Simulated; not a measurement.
# GaAs (honeycomb monolayer): the gap up the ladder of methods, part 2 of 2

What gap does each level of theory give for GaAs (honeycomb monolayer), and in what time?

Density functionals, hybrids and G0W0, plane waves, PAW. Known limits of the many-body steps: finite bands, screening cutoff and k mesh; no spin-orbit coupling in G0W0; d shells not analysed; screening cutoff under 40 eV in some runs.

So far. Step 5 (PBE0 on the 3×3×1 mesh): Over mesh and listed points the gap is 2.679 eV, from k = (0.333, 0.333, 0.000) to k = Γ. The least direct gap found is 2.915 eV, at k = Γ. PBE0 against HSE06: 2.679 − 1.983 = +0.696 eV, with the same mesh, files and cutoff, and both edges at the same k points. Step 6 (G0W0@PBE, 6×6×1 mesh, 669 empty bands, screening to 90 …): Over 6 of 7 irreducible mesh points the G0W0 gap is 2.132 eV, from k = (0.333, 0.333, 0.000) to k = Γ.

In doubt: masses and optical values from hybrid runs of this build are listed as unsure (step 7), which bears on the screening that GW takes from such a start.

## 7. G0W0@HSE06, 6×6×1 mesh, 311 empty bands, screening to 54 eV, PAW set soft_1 files

This step: G0W0 on HSE06, plane waves, PAW; PAW set soft_1.

Input file input.yaml:

```yaml
crystal:
  lattice:
    - [4.0434596899, 0.0, 0.0]
    - [-2.021729845, 3.5017388106, 0.0]
    - [0.0, 0.0, 24.4]
  atoms:
    - { symbol: Ga, position: [0.3333333333, 0.6666666667, 0.4880720305] }
    - { symbol: As, position: [0.6666666667, 0.3333333333, 0.5119279695] }
  periodic: [true, true, false]
kpoints:
  mp_grid: { grid: [6, 6, 1] }
hamiltonian:
  xc: hse06
  pseudopotentials: { kind: paw, paw: { folder: soft_1 } }
scf:
  occupations: { method: fixed }
gw:
  n_empty_bands: 311
  ecut_chi: 54.0
  qp_bands: [v2, c2]
  qp_kpoints: band_edges
  screening: { model: contour_deformation }
```

Command:

```bash
> dft run input.yaml --threads 4 --pin off --max-ram 17510MiB --backend cpu --events-out ev --progress --plain --runs-dir out
```

Numbers of over 12 decimals in the logs are rounded to 6 here.

The log of the run:

```text
[...]
Crystal: 2 atoms, lattice volume = 345.483 Å³
Basis set: ecut = 420 eV, 6789 PW (Γ)
Bands: 18, of which v1, the nominal top of the filled ones, is band 14 counted from 1 (13 counted from 0)
Symmetry: 6 space group operations
[...]
k-points: 7 of 36 (time reversal used)
[...]
1    15     -2.3019    -8.5936    -2.9963   -12.1317  0.7484    -1.7488    -1.7601  root
     1    16     -1.3351    -4.2770    -2.5506    -7.1162  0.7797    -1.0433    -1.0465  root
[...]
6    13     -8.9967   -15.0981     2.1914   -12.7274  0.6764    -9.1767    -9.1760  root
     6    14     -5.5700   -14.1213     1.1473   -12.6747  0.7293    -5.8723    -5.8693  root
     6    15     -3.1017    -6.3420    -2.9277    -9.6374  0.7456    -2.7293    -2.7340  root
     6    16      0.5105    -3.5303    -3.0614    -6.7267  0.7850     0.6457     0.6455  root
[key lines of the parts left out:]
Free energy (F): -8640.669823 eV
Fermi energy:    -5.569974 eV
```

Wall time 5.3 min (4 threads of Arm Neoverse V1, shared host); peak memory 4.6 GiB; 20 min of CPU time.

This step gave:

| Item | Value |
| --- | --- |
| bands summed | 325 |
| plane waves in the screening matrix | 335 |
| G0W0 gap over the corrected points | 2.901 eV |
| k of the valence top | 0.3333, 0.3333, 0 |
| k of the conduction bottom | 0, 0, 0 |
| starting gap on the mesh | 1.928 eV |
| Z at the valence top | 0.7293 |
| Z at the conduction bottom | 0.7611 |
| least direct G0W0 gap over the corrected points | 2.978 eV |

Over 6 of 7 irreducible mesh points the G0W0 gap is 2.901 eV, from k = (0.333, 0.333, 0.000) to k = Γ. The HSE06 gap of this run on the mesh is 1.928 eV. The two states that bound the G0W0 gap lie that far apart at the start, so the correction of the gap is 2.901 − 1.928 = +0.973 eV. G0W0@HSE06 against G0W0@PBE with 325 bands (a further run, in the table below): 2.901 − 2.167 = +0.734 eV, with the same mesh, files and cutoffs, and both edges at the same k points.

## 8. All levels together

Each gap is the least one over the points named; times are wall times on shared hosts, not benchmarks. A G0W0 time includes the run's own self-consistent start. Runs with listed points see these and the mesh alone, so an edge that moves elsewhere is missed. Rows marked * are further runs, not shown as steps, whose inputs differ from the G0W0 step on the same start in the columns given; solver thresholds can differ too.

```
     level   mesh       files, cutoff  bands summed, screening                          points  gap (eV)            valence top  conduction bottom  least direct gap (eV)     time
       PBE  6×6×1  soft_1 PAW, 420 eV                        -                   mesh and path     1.123  (0.333, 0.333, 0.000)                  Γ                  1.242    3.4 s
   PBE+SOC  6×6×1  soft_1 PAW, 420 eV                        -                   mesh and path     1.119  (0.333, 0.333, 0.000)                  Γ                  1.139     19 s
     HSE06  3×3×1  soft_1 PAW, 420 eV                        -          mesh and listed points     1.983  (0.333, 0.333, 0.000)                  Γ                  2.207     22 s
      PBE0  3×3×1  soft_1 PAW, 420 eV                        -          mesh and listed points     2.679  (0.333, 0.333, 0.000)                  Γ                  2.915     21 s
 G0W0@PBE*  6×6×1  soft_1 PAW, 420 eV               124, 27 eV  6 of 7 irreducible mesh points     2.133                      Γ                  Γ                  2.133     21 s
 G0W0@PBE*  6×6×1  soft_1 PAW, 420 eV               325, 54 eV  6 of 7 irreducible mesh points     2.167  (0.333, 0.333, 0.000)                  Γ                  2.244  1.7 min
  G0W0@PBE  6×6×1  soft_1 PAW, 420 eV               683, 90 eV  6 of 7 irreducible mesh points     2.132  (0.333, 0.333, 0.000)                  Γ                  2.258  9.1 min
 G0W0@PBE*  3×3×1  soft_1 PAW, 420 eV               325, 54 eV   all 3 irreducible mesh points     1.805  (0.333, 0.333, 0.000)                  Γ                  1.898     27 s
G0W0@HSE06  6×6×1  soft_1 PAW, 420 eV               325, 54 eV  6 of 7 irreducible mesh points     2.901  (0.333, 0.333, 0.000)                  Γ                  2.978  5.3 min
```

## 9. Results

| Quantity | Value |
| --- | --- |
| PBE, over mesh and path | 1.123 eV |
| PBE+SOC, over mesh and path | 1.119 eV |
| HSE06, over mesh and listed points | 1.983 eV |
| PBE0, over mesh and listed points | 2.679 eV |
| G0W0@PBE (683 bands, 6×6×1), over 6 of 7 irreducible mesh points | 2.132 eV |
| G0W0@HSE06, over 6 of 7 irreducible mesh points | 2.901 eV |
| known limits | finite bands, screening cutoff and k mesh; no spin-orbit coupling in G0W0; d shells not analysed; screening cutoff under 40 eV in some runs |

What this shows: The rows run from 1.119 eV (PBE+SOC) to 2.901 eV (G0W0@HSE06). They differ in mesh, bands and screening cutoff of G0W0 and the points over which the gap was sought as well as in level, so only pairs that share these are like for like. PBE+SOC against PBE: 1.119 − 1.123 = −0.004 eV, with the same mesh, set of files (read in its fully relativistic form for the spin-orbit run) and cutoff, and both edges at the same k points. PBE0 against HSE06: 2.679 − 1.983 = +0.696 eV, with the same mesh, files and cutoff, and both edges at the same k points. G0W0@HSE06 against G0W0@PBE with 325 bands: 2.901 − 2.167 = +0.734 eV, with the same mesh, files and cutoffs, and both edges at the same k points. G0W0@PBE (683 bands, 6×6×1) moves the gap of its own start on the mesh by 2.132 − 1.123 = +1.009 eV, between the same two levels. Both edges that PBE shows over mesh and path lie at k points where levels were corrected. Levels at other points were not corrected, so a lower G0W0 gap elsewhere in the zone is not ruled out. G0W0@HSE06 moves the gap of its own start on the mesh by 2.901 − 1.928 = +0.973 eV, between the same two levels. Both edges that HSE06 shows over mesh and listed points lie at k points where levels were corrected. Levels at other points were not corrected, so a lower G0W0 gap elsewhere in the zone is not ruled out. What spin-orbit coupling does to the G0W0 levels was not computed, so no sum with the G0W0 gap is formed. For G0W0@PBE: from 124 bands and 27 eV to 683 bands and 90 eV the gap moves by 2.132 − 2.133 = −0.001 eV (rung by rung 2.133, 2.167, 2.132 eV); bands and screening cutoff rise together, so their parts are not told apart. The states that bound the gap change along the series, so no limit is drawn and it is not known. The other G0W0 rows are shown at one basis each (325 bands), so their distance from the limit is not known here. With the 3×3×1 mesh in place of the 6×6×1 mesh and all else as in the G0W0@PBE row with 325 bands, the gap differs by 1.805 − 2.167 = −0.362 eV, and that of the start by 1.097 − 1.123 = −0.026 eV. The G0W0 runs are scalar-relativistic. One-shot GW is known to converge slowly in bands for compounds with shallow d shells. The cell holds Ga; the filling of the d shell and its place against the gap were not analysed here. G0W0 is shown with one set of atomic data (soft_1 PAW), so the error from the files is not known here. A screening cutoff under 40 eV is crude: G0W0@PBE with 124 bands at 27 eV. Failed or unusable runs of this series, left out of the table: G0W0@PBE (6×6×1 mesh, soft_1 PAW files, 420 eV, 1230 empty bands) reached its time limit after 25 min.

[Paths, hosts, dates, memory and timing lines, banners, echoed tables and standing remarks are left out of the program output.]

[Logs are printed without paths, hosts, clocks, repeated set-up lines and the standing remarks that a program may print on its own settings, such as how far it seeks lower states.]

[Runs of the session that timed out or met a known fault of the program may be left out.]

[Cells called generated may have been cut or substituted from an entry of the Crystallography Open Database or the Materials Project.]

[Hosts, paths, dates, database ids (printed as entryN), source tags and the programs' standing remarks are cut or masked in the printed files.]
